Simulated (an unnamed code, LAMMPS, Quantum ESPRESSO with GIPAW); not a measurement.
# P8Zn4O24: from melt to NMR spectrum

Which local units give which NMR lines? A small periodic model is made and every site computed. The system is a phosphate glass of 36 atoms, P8Zn4O24.

This is a report of a sequence of runs, with most program output left out.

### Step 1. Making the glass

A disordered network takes many picoseconds of dynamics to form, which is cheap only with a classical potential.

4 P2O5 and 4 ZnO are placed at random in a cube, melted at 2600 K and cooled at 10 K/ps under a pair potential with partial charges, then annealed from 600 K and put through a short minimisation. The parameters are a working set for making starting structures, not a validated force field for this composition.

The input, glass.data:

```
glass

36 atoms
3 atom types

0 7.8944 xlo xhi
0 7.8944 ylo yhi
0 7.8944 zlo zhi

Masses

1 30.974 # P
2 65.380 # Zn
3 15.999 # O

Atoms # charge

1 1 3.0000 0.7499 4.2299 7.2446
2 1 3.0000 7.7481 6.7010 5.8904
3 1 3.0000 3.2322 4.4597 0.6624
4 1 3.0000 5.1069 2.0616 6.8961
5 1 3.0000 6.6933 5.6033 0.5507
6 1 3.0000 0.9048 1.3374 7.6761
7 1 3.0000 7.0321 0.8664 0.1986
8 1 3.0000 2.5567 3.2214 2.0759
9 2 1.2000 0.9062 0.7036 3.3094
10 2 1.2000 6.1778 5.6442 3.1308
11 2 1.2000 4.6182 7.2451 6.3108
12 2 1.2000 5.6185 6.3444 4.8161
13 3 -1.2000 2.8389 3.4936 6.2092
14 3 -1.2000 7.4785 6.9222 2.7020
15 3 -1.2000 3.9564 6.2211 7.6171
16 3 -1.2000 4.6908 6.6600 1.7896
17 3 -1.2000 7.7315 3.4089 4.7394
18 3 -1.2000 1.2583 4.5819 1.3697
19 3 -1.2000 1.6444 0.2253 5.2544
20 3 -1.2000 3.9281 2.7839 4.6374
21 3 -1.2000 3.6330 0.5228 4.0758
22 3 -1.2000 7.8228 0.8477 5.8787
23 3 -1.2000 5.4980 3.5529 1.0931
24 3 -1.2000 2.7237 6.7972 2.8468
[... 9 lines left out ...]
34 3 -1.2000 7.0492 3.2426 7.3189
35 3 -1.2000 1.2220 6.7541 4.0489
36 3 -1.2000 4.0750 1.0743 2.3362
```

The input, in.glass:

```
units metal
atom_style charge
boundary p p p
read_data glass.data
pair_style hybrid/overlay coul/dsf 0.25 8.0 pedone 5.5
pair_coeff * * coul/dsf
pair_coeff 1 1 pedone 0 1 1 20 # P-P
pair_coeff 1 2 pedone 0 1 1 20 # P-Zn
pair_coeff 1 3 pedone 0.831326 2.585833 1.80079 1 # P-O
pair_coeff 2 2 pedone 0 1 1 20 # Zn-Zn
pair_coeff 2 3 pedone 0.001221 3.150679 2.85185 1 # Zn-O
pair_coeff 3 3 pedone 0.042395 1.379316 3.618701 22 # O-O
neigh_modify every 1 delay 0 check yes one 4000
minimize 1e-6 1e-6 300 3000
reset_timestep 0
timestep 0.001
velocity all create 2600 112 mom yes rot yes
thermo_style custom step temp pe press vol density
thermo 5000
fix 1 all nvt temp 2600 2600 0.1
run 20000
unfix 1
timestep 0.002
thermo 9583
dump 1 all custom 23000 quench.dump id type xs ys zs
dump_modify 1 sort id
fix 2 all nvt temp 2600 300 0.1
run 115000
unfix 2
undump 1
thermo 2500
fix 3 all npt temp 600 300 0.1 iso 1.0 1.0 1.0
run 15000
unfix 3
fix 4 all box/relax iso 0.0
minimize 1e-10 1e-8 2000 20000
write_dump all custom final.dump id type xs ys zs modify sort id
```

Run with:

```
> lmp -in in.glass -log none -nocite
```

### Step 2. Relaxing the model

NMR parameters follow bond lengths and angles closely, so the start is relaxed by DFT first. Cell and atoms are free.

This step: DFT, PBE, plane waves, PAW, scalar-relativistic, relaxation; PAW set soft_1 (unnamed code).

The input, input.yaml:

```yaml
crystal:
  lattice:
    - [7.6532313482, 0.0, 0.0]
    - [0.0, 7.6532313482, 0.0]
    - [0.0, 0.0, 7.6532313482]
  atoms:
    - { symbol: P, position: [0.256473, 0.801899, 0.567729] }
    - { symbol: P, position: [0.42811, 0.681919, 0.915898] }
    - { symbol: P, position: [0.651919, 0.002622, 0.009217] }
    - { symbol: P, position: [0.006703, 0.375855, 0.821173] }
    - { symbol: P, position: [0.847431, 0.853746, 0.573109] }
    - { symbol: P, position: [0.604553, 0.338776, 0.781521] }
    - { symbol: P, position: [0.143783, 0.155738, 0.124295] }
    - { symbol: P, position: [0.784144, 0.577754, 0.283261] }
[... 24 atom lines left out ...]
    - { symbol: O, position: [0.055562, 0.295305, 0.003539] }
    - { symbol: O, position: [0.054703, 0.859134, 0.598163] }
    - { symbol: O, position: [0.746528, 0.747136, 0.694064] }
    - { symbol: O, position: [0.815651, 0.749418, 0.393216] }
  symmetry: { detect: false }
kpoints:
  mp_grid: { grid: [2, 2, 2] }
scf:
  occupations: { method: fermi_dirac, width: 0.05 }
hamiltonian:
  xc: pbe
  pseudopotentials: { kind: paw, paw: { folder: soft_1 } }
output:
  forces: true
  stress: true
relax:
  f_tol: 0.04
  max_steps: 160
  escape_saddle: false
  cell: { stress_tol: 0.4, fix: [] }
```

Run with:

```
> dft run input.yaml --threads 4 --pin off --max-ram 14336MiB --backend cpu --events-out ev --progress --plain --runs-dir out
```

Run time: 15 min. Hardware: 4 threads of Arm Neoverse V1, shared host; peak memory 1.8 GiB; 60 min of CPU time.

Relaxation path (22 of 83):

| step | energy less that of the first step (eV) | largest force component (eV/Å) | pressure (GPa) | volume (Å³) |
| --- | --- | --- | --- | --- |
| 1 | 0.0000 | 3.8727 | 4.19 | 448.26 |
| 5 | -3.1307 | 0.4783 | -0.58 | 456.28 |
| 9 | -3.2518 | 0.1787 | -0.07 | 457.05 |
| 13 | -3.5014 | 0.4014 | -0.12 | 457.14 |
| 17 | -3.6548 | 0.8743 | -0.13 | 464.30 |
| 21 | -3.7617 | 0.0728 | -0.04 | 461.65 |
| 24 | -3.9924 | 0.2535 | 0.24 | 472.54 |
| 28 | -4.0152 | 0.0654 | 0.01 | 475.44 |
| 32 | -4.0424 | 0.1848 | 0.13 | 477.06 |
| 36 | -4.0500 | 0.0783 | 0.14 | 479.10 |
| 40 | -4.0488 | 0.1451 | 0.08 | 480.04 |
| 44 | -4.0547 | 0.0253 | -0.02 | 480.60 |
| 48 | -4.0548 | 0.0624 | 0.00 | 481.87 |
| 52 | -4.0987 | 0.2904 | -0.33 | 481.87 |
| 56 | -4.4139 | 0.1902 | 0.09 | 477.28 |
| 60 | -4.5564 | 0.2643 | -0.09 | 476.59 |
| 63 | -4.6884 | 0.4391 | -0.21 | 473.54 |
| 67 | -4.7866 | 0.1836 | 0.05 | 475.42 |
| 71 | -4.8027 | 0.1754 | -0.08 | 474.46 |
| 75 | -4.9568 | 0.0456 | 0.05 | 477.12 |
| 79 | -4.9588 | 0.0565 | 0.06 | 479.22 |
| 83* | -4.9771 | 0.0257 | 0.04 | 479.70 |

Relaxation steps marked * repeat the geometry before them on a plane-wave basis chosen anew for their cell, so energy and pressure can jump there. Other such steps can lie between the rows shown. Relaxation steps 6, 17, 26, 33, 40, 47, 51, 59 and 4 more were tried and not accepted.

| cell as run | before | after | change |
| --- | --- | --- | --- |
| a (Å) | 7.653 | 8.766 | +14.5 % |
| b (Å) | 7.653 | 7.291 | -4.7 % |
| c (Å) | 7.653 | 7.692 | +0.5 % |
| α (°) | 90.00 | 93.61 | +4.0 % |
| β (°) | 90.00 | 100.68 | +11.9 % |
| γ (°) | 90.00 | 95.00 | +5.6 % |
| volume (Å³/atom) | 12.45 | 13.32 | +7.0 % |

The atoms that moved most (Å, as changes of fractional coordinates times the final cell):

| atom | dx | dy | dz | length |
| --- | --- | --- | --- | --- |
| O20 | -1.312 | -0.514 | -0.485 | 1.490 |
| O35 | 1.223 | 0.706 | 0.408 | 1.470 |
| O23 | 0.156 | 1.434 | -0.029 | 1.443 |
| O27 | -0.766 | -0.186 | 1.096 | 1.350 |
| O32 | 0.968 | -0.403 | -0.790 | 1.313 |
| O26 | -0.266 | 0.093 | 1.214 | 1.246 |
| O19 | 0.827 | -0.492 | -0.645 | 1.158 |
| O36 | 0.372 | -0.814 | 0.683 | 1.127 |

The relaxed structure:

```cif
data_structure
_symmetry_space_group_name_H-M 'P 1'
_symmetry_Int_Tables_number 1
_cell_length_a 8.7658
_cell_length_b 7.2910
_cell_length_c 7.6922
_cell_angle_alpha 93.608
_cell_angle_beta 100.676
_cell_angle_gamma 95.001
_cell_volume 479.70
loop_
_atom_site_label
_atom_site_type_symbol
_atom_site_fract_x
_atom_site_fract_y
_atom_site_fract_z
_atom_site_occupancy
P1 P 0.26196 0.78164 0.51306 1
P2 P 0.46046 0.64020 0.83409 1
P3 P 0.61761 0.00638 0.02018 1
P4 P 0.00124 0.39489 0.86054 1
P5 P 0.93305 0.83778 0.58380 1
P6 P 0.64483 0.30330 0.78161 1
P7 P 0.14077 0.18813 0.16425 1
P8 P 0.73025 0.57180 0.30476 1
Zn9 Zn 0.36725 0.54432 0.22623 1
Zn10 Zn 0.46985 0.11593 0.36963 1
Zn11 Zn 0.90707 0.24945 0.43375 1
Zn12 Zn 0.93964 0.80408 0.03295 1
O13 O 0.35223 0.63905 0.64797 1
O14 O 0.58562 0.50405 0.79564 1
O15 O 0.52018 0.98841 0.15946 1
O16 O 0.55192 0.83749 0.86417 1
O17 O 0.21586 0.66404 0.34076 1
O18 O 0.57614 0.63284 0.34508 1
O19 O 0.37703 0.57804 0.97313 1
O20 O 0.72869 0.36035 0.30366 1
O21 O 0.61582 0.22937 0.59274 1
O22 O 0.31888 0.26712 0.22352 1
O23 O 0.04796 0.29534 0.27296 1
O24 O 0.78993 0.01849 0.05682 1
O25 O 0.36628 0.95833 0.52332 1
O26 O 0.04455 0.57832 0.96344 1
O27 O 0.12437 0.97916 0.15336 1
O28 O 0.78101 0.65397 0.14568 1
O29 O 0.81765 0.33151 0.87615 1
O30 O 0.01335 0.36948 0.66920 1
O31 O 0.55885 0.18263 0.90594 1
O32 O 0.88973 0.98625 0.46232 1
O33 O 0.09439 0.24008 0.95735 1
O34 O 0.12126 0.81895 0.60813 1
O35 O 0.89751 0.85412 0.76614 1
O36 O 0.86189 0.64296 0.48366 1
```

### Step 3. Field gradients

Nuclei with spin above ½ feel the field gradient, which sets the width and offset of their lines. It is a ground-state property, so one SCF run gives it.

This step: DFT, PBE, plane waves, PAW, scalar-relativistic, field gradients; PAW set soft_1, on the relaxed atoms.

The input, input.yaml:

```yaml
crystal:
  lattice:
    - [8.72459939, -0.36040403, -0.76850807]
    - [-0.36040403, 7.27757709, -0.25498757]
    - [-0.76850807, -0.25498757, 7.64949145]
  atoms:
    - { symbol: P, position: [0.2619576, 0.7816427, 0.51305569] }
    - { symbol: P, position: [0.46046139, 0.64020244, 0.83408628] }
[... 28 atom lines left out ...]
    - { symbol: O, position: [0.55885324, 0.18263451, 0.9059383] }
    - { symbol: O, position: [0.88973497, -0.01375371, 0.46231751] }
    - { symbol: O, position: [0.09438971, 0.24008179, -0.04264535] }
    - { symbol: O, position: [0.12126314, 0.81895417, 0.60813173] }
    - { symbol: O, position: [0.89751151, 0.85412149, 0.76614097] }
    - { symbol: O, position: [0.8618859, 0.64295937, 0.48365608] }
  symmetry: { detect: false }
kpoints:
  mp_grid: { grid: [2, 2, 2] }
scf:
  occupations: { method: fixed }
hamiltonian:
  xc: pbe
  pseudopotentials: { kind: paw, frozen_core: stored, paw: { folder: soft_1 } }
output:
  forces: true
  stress: true
  efg: { quadrupole_moments_barn: { Zn: 0.122, O: -0.02558 } }
  write_density: true
  write_potential: true
  elf: true
  volumetric_format: npy
```

Wall time 23 s (4 threads); peak memory 1.8 GiB.

The largest coupling is 14.4 MHz, on Zn10 (Zn[4]).

### Step 4. Ground state in pw.x

The magnetic response is built on the occupied wave functions of its own program, converged tightly since errors pass straight into the currents.

A patched development version of Quantum ESPRESSO. The PAW files were made with ld1.x from the pslibrary 1.0.0 recipes, with GIPAW reconstruction switched on.

The input, scf.in:

```
&control
  calculation = 'scf'
  prefix = 'x'
  outdir = './tmp/'
  pseudo_dir = './'
/
&system
  ibrav = 0
  nat = 36
  ntyp = 3
  ecutwfc = 50
  ecutrho = 330
  nbnd = 116
  nosym = .true.
/
&electrons
  conv_thr = 1.0d-09
  mixing_beta = 0.7
  electron_maxstep = 100
/
ATOMIC_SPECIES
  P 30.974 P.pbe-n-kjpaw_psl.1.0.0-gipaw.UPF
  Zn 65.380 Zn.pbe-dn-kjpaw_psl.1.0.0-gipaw.UPF
  O 15.999 O.pbe-n-kjpaw_psl.1.0.0-gipaw.UPF
CELL_PARAMETERS angstrom
  8.72459939 -0.36040403 -0.76850807
  -0.36040403 7.27757709 -0.25498757
  -0.76850807 -0.25498757 7.64949145
ATOMIC_POSITIONS crystal
  P 0.26195760 0.78164270 0.51305569
  P 0.46046139 0.64020244 0.83408628
  P 0.61761092 0.00638096 0.02017707
  P 0.00124447 0.39488555 0.86053583
  P 0.93305486 0.83777725 0.58379512
  P 0.64483159 0.30329926 0.78161494
  P 0.14077021 0.18812773 0.16424857
  P 0.73024704 0.57179994 0.30476055
[... 24 atom lines left out ...]
  O 0.09438971 0.24008179 -0.04264535
  O 0.12126314 0.81895417 0.60813173
  O 0.89751151 0.85412149 0.76614097
  O 0.86188590 0.64295937 0.48365608
K_POINTS automatic
  2 2 2 1 1 1
```

Run with:

```
> mpirun -np 4 pw.x -nk 2 -in scf.in > scf.out
```

### Step 5. Magnetic response

A weak, long-wave magnetic field induces currents, and the field that they make at each nucleus is its shielding.

The input, nmr.in:

```
&inputgipaw
  job = 'nmr'
  prefix = 'x'
  tmp_dir = './tmp/'
  restart_mode = 'from_scratch'
  verbosity = 'low'
  q_gipaw = 0.01
  spline_ps = .true.
  conv_threshold = 1.0d-12
  use_nmr_macroscopic_shape = .false.
  pawproj(1) = .true.
  pawproj(2) = .true.
  pawproj(3) = .true.
/
```

Run with:

```
> mpirun -np 4 gipaw.x -in nmr.in > nmr.out
```

This build of gipaw.x prints that it isn't audited and that its numbers are no references by themselves.

The f-sum rule, a check on cutoff and mesh, is missed by at most 0.051 electrons on its diagonal, or 0.001 an atom.

### Step 6. Sites, surroundings and shifts

To read the numbers as a spectroscopist would, each atom is sorted by its first and second neighbours.

Reference lines, from the same functional and files: 17O: δ = (263.5 − σ) / 1.182, zero at liquid water, fitted to 7 measured sites in Al2O3, Li2SO4·H2O, MgO, Na2Si2O5 and SiO2, with a scatter of 5.0 ppm (standard error over the points kept). Those crystals were relaxed in atoms and cell by the unnamed code on the PAW set used for this model (soft_1). The σ that goes into the line is σ_iso plus the shape term of a spherical sample, 7.9 ppm here. Of the shifts, some of 17O (fitted from -8 to 109 ppm) lie beyond the fitted range, where the error can exceed the scatter.

The shieldings hold no macroscopic shape term. Neighbours count within bond cut-offs, each next neighbour once, also across a shared edge; Qn counts bridges to any network cation, and angles are those at anions between two network cations; modifiers count anions within a fixed reach (Li 2.6, Na and Ca 3.0, Sr 3.2, Ba 3.4, K 3.45 Å to O), and bonds to H stay out of an anion's mean; (×n) marks like atoms. Qn is a tetrahedron with n bridging anions; a number in brackets is a coordination number. C_Q is for 17O and 67Zn.

| atom | surroundings | further | mean bond (Å) | bridge angle (°) | σ_iso (ppm) | span (ppm) | δ_iso (ppm) | C_Q (MHz) | η_Q |
| --- | --- | --- | --- | --- | --- | --- | --- | --- | --- |
| P1 | Q2 | next 2 P | 1.561 | 144 | 311.5 | 245.9 | - | - | - |
| P2 | Q3 | next 3 P | 1.550 | 145 | 344.5 | 203.6 | - | - | - |
| P3 | Q2 | next 2 P | 1.572 | 136 | 317.5 | 321.9 | - | - | - |
| P4 | Q2 | next 2 P | 1.561 | 141 | 317.1 | 280.9 | - | - | - |
| P5 | Q2 | next 2 P | 1.557 | 141 | 322.9 | 249.6 | - | - | - |
| P6 | Q3 | next 3 P | 1.554 | 143 | 341.3 | 193.4 | - | - | - |
| P7 | Q1 | next 1 P | 1.562 | 135 | 287.7 | 199.2 | - | - | - |
| P8 | Q1 | next 1 P | 1.560 | 136 | 288.8 | 160.2 | - | - | - |
| Zn9 | Zn[4] | - | 1.976 | - | 1652 | 175 | - | 11.31 | 0.70 |
| Zn10 | Zn[4] | - | 1.995 | - | 1743 | 197 | - | -14.37 | 0.41 |
| Zn11 | Zn[4] | - | 1.954 | - | 1646 | 116 | - | -9.76 | 0.92 |
| Zn12 | Zn[5] | - | 2.065 | - | 1782 | 171 | - | 9.49 | 0.35 |
| O13 | bridging P-O-P | - | 1.612 | 141 | 127.7 | 114.1 | 108.2 | -9.34 | 0.31 |
| O14 | bridging P-O-P | - | 1.598 | 152 | 139.7 | 116.6 | 98.0 | -10.30 | 0.24 |
| O15 | non-bridging P-O | near 1 Zn | 1.494 | - | 170.0 | 94.8 | 72.4 | -6.94 | 0.26 |
| O16 | bridging P-O-P | - | 1.608 | 142 | 127.2 | 108.0 | 108.6 | -9.51 | 0.22 |
| O17 | non-bridging P-O | near 1 Zn | 1.501 | - | 166.0 | 108.8 | 75.8 | -6.23 | 0.57 |
| O18 | non-bridging P-O | near 1 Zn | 1.537 | - | 174.6 | 88.4 | 68.5 | -6.55 | 0.59 |
| O19 | non-bridging P-O | near 1 Zn | 1.476 | - | 171.3 | 76.0 | 71.3 | -6.62 | 0.10 |
| O20 | non-bridging P-O | near 1 Zn | 1.540 | - | 161.3 | 87.8 | 79.7 | -6.17 | 0.76 |
| O21 | non-bridging P-O | near 1 Zn | 1.485 | - | 161.2 | 81.2 | 79.9 | -6.84 | 0.20 |
| O22 | non-bridging P-O | near 2 Zn | 1.589 | - | 179.8 | 96.1 | 64.1 | 6.55 | 0.80 |
| O23 | non-bridging P-O | near 1 Zn | 1.501 | - | 168.3 | 77.2 | 73.8 | -6.38 | 0.31 |
| O24 | non-bridging P-O | near 1 Zn | 1.478 | - | 128.5 | 82.3 | 107.6 | -5.91 | 0.27 |
| O25 | non-bridging P-O | near 1 Zn | 1.502 | - | 168.7 | 102.4 | 73.5 | -6.69 | 0.14 |
| O26 | non-bridging P-O | near 1 Zn | 1.492 | - | 150.4 | 72.8 | 89.0 | -6.39 | 0.27 |
| O27 | non-bridging P-O | near 1 Zn | 1.513 | - | 168.5 | 94.5 | 73.7 | -6.27 | 0.34 |
| O28 | non-bridging P-O | near 1 Zn | 1.517 | - | 159.0 | 76.3 | 81.7 | -6.97 | 0.34 |
| O29 | bridging P-O-P | - | 1.604 | 147 | 130.3 | 98.1 | 106.0 | -9.67 | 0.17 |
| O30 | non-bridging P-O | near 1 Zn | 1.496 | - | 174.1 | 90.1 | 68.9 | -6.70 | 0.30 |
| O31 | bridging P-O-P | - | 1.626 | 130 | 119.4 | 104.0 | 115.2 | -9.07 | 0.44 |
| O32 | non-bridging P-O | near 1 Zn | 1.502 | - | 181.5 | 82.1 | 62.7 | -6.78 | 0.15 |
| O33 | bridging P-O-P | - | 1.619 | 135 | 120.1 | 112.6 | 114.7 | -8.86 | 0.28 |
| O34 | bridging P-O-P | - | 1.612 | 146 | 134.5 | 128.2 | 102.4 | -9.74 | 0.26 |
| O35 | non-bridging P-O | near 1 Zn | 1.492 | - | 160.8 | 102.9 | 80.2 | -6.64 | 0.11 |
| O36 | bridging P-O-P | - | 1.619 | 136 | 120.2 | 108.3 | 114.6 | -8.94 | 0.33 |

Gathered by surroundings (P_Q = |C_Q| (1 + η²/3)^½):

| nucleus | surroundings | atoms | scale | mean (ppm) | range (ppm) | mean P_Q (MHz) |
| --- | --- | --- | --- | --- | --- | --- |
| 31P | Q1 | 2 | σ_iso | 288.2 | 287.7 to 288.8 | - |
| 31P | Q2 | 4 | σ_iso | 317.3 | 311.5 to 322.9 | - |
| 31P | Q3 | 2 | σ_iso | 342.9 | 341.3 to 344.5 | - |
| 17O | bridging P-O-P | 8 | δ_iso | 108.5 | 98.0 to 115.2 | 9.56 |
| 17O | non-bridging P-O | 16 | δ_iso | 76.4 | 62.7 to 107.6 | 6.71 |
| 67Zn | Zn[4] | 3 | σ_iso | 1680 | 1646 to 1743 | 12.68 |
| 67Zn | Zn[5] | 1 | σ_iso | 1782 | - | 9.68 |

### Step 7. Outcome

| Property | Result |
| --- | --- |
| non-bridging anions per network cation | 2.00 |
| 31P in Q1 | 2 atoms, mean σ_iso 288.2 ppm |
| 31P in Q2 | 4 atoms, mean σ_iso 317.3 ppm |
| 31P in Q3 | 2 atoms, mean σ_iso 342.9 ppm |
| 17O, bridging P-O-P | 8 atoms, mean δ_iso 108.5 ppm, mean P_Q 9.56 MHz |
| 17O, non-bridging P-O | 16 atoms, mean δ_iso 76.4 ppm, mean P_Q 6.71 MHz |
| 67Zn, Zn with 4 neighbours | 3 atoms, mean σ_iso 1680 ppm, mean P_Q 12.68 MHz |
| 67Zn, Zn with 5 neighbours | 1 atom, mean σ_iso 1782 ppm, mean P_Q 9.68 MHz |

In words: The 36 atoms fall into 7 classes of surroundings; 31P covers σ_iso 287.7 to 344.5 ppm over Q1, Q2 and Q3. The mean 31P shift (read from the shieldings) falls with the number of bridging anions, by 26 to 29 ppm per bridge from Q1 to Q3, the order on which Qn assignments rest, though with so few atoms angles weigh in as well. Non-bridging oxygens have smaller couplings than bridging ones (mean P_Q 6.7 against 9.6 MHz), as their bonds to the modifiers are more ionic. The cell grew by 7.0 % in volume. A cell this small, quenched at 10 K/ps, samples local units but gives no reliable shares of them. In tests on four oxide crystals this set-up gave field gradients 4 to 9 % above those of a second PAW code at oxygen, and 6 % below at Al in corundum. The k mesh (2×2×2, shifted) is coarse and was not converged for this cell.

[Logs are printed without paths, hosts, clocks, repeated set-up lines and the standing remarks that a program may print on its own settings, such as how far it seeks lower states.]

[Hosts, paths, dates, database ids (printed as entryN), source tags and the programs' standing remarks are cut or masked in the printed files.]

[Where a shifted k mesh is named, it is that of the shielding runs; field gradients and relaxations by the unnamed code can have run on the unshifted mesh.]

[This study's Quantum ESPRESSO runs used a patched development version (8.0dev).]
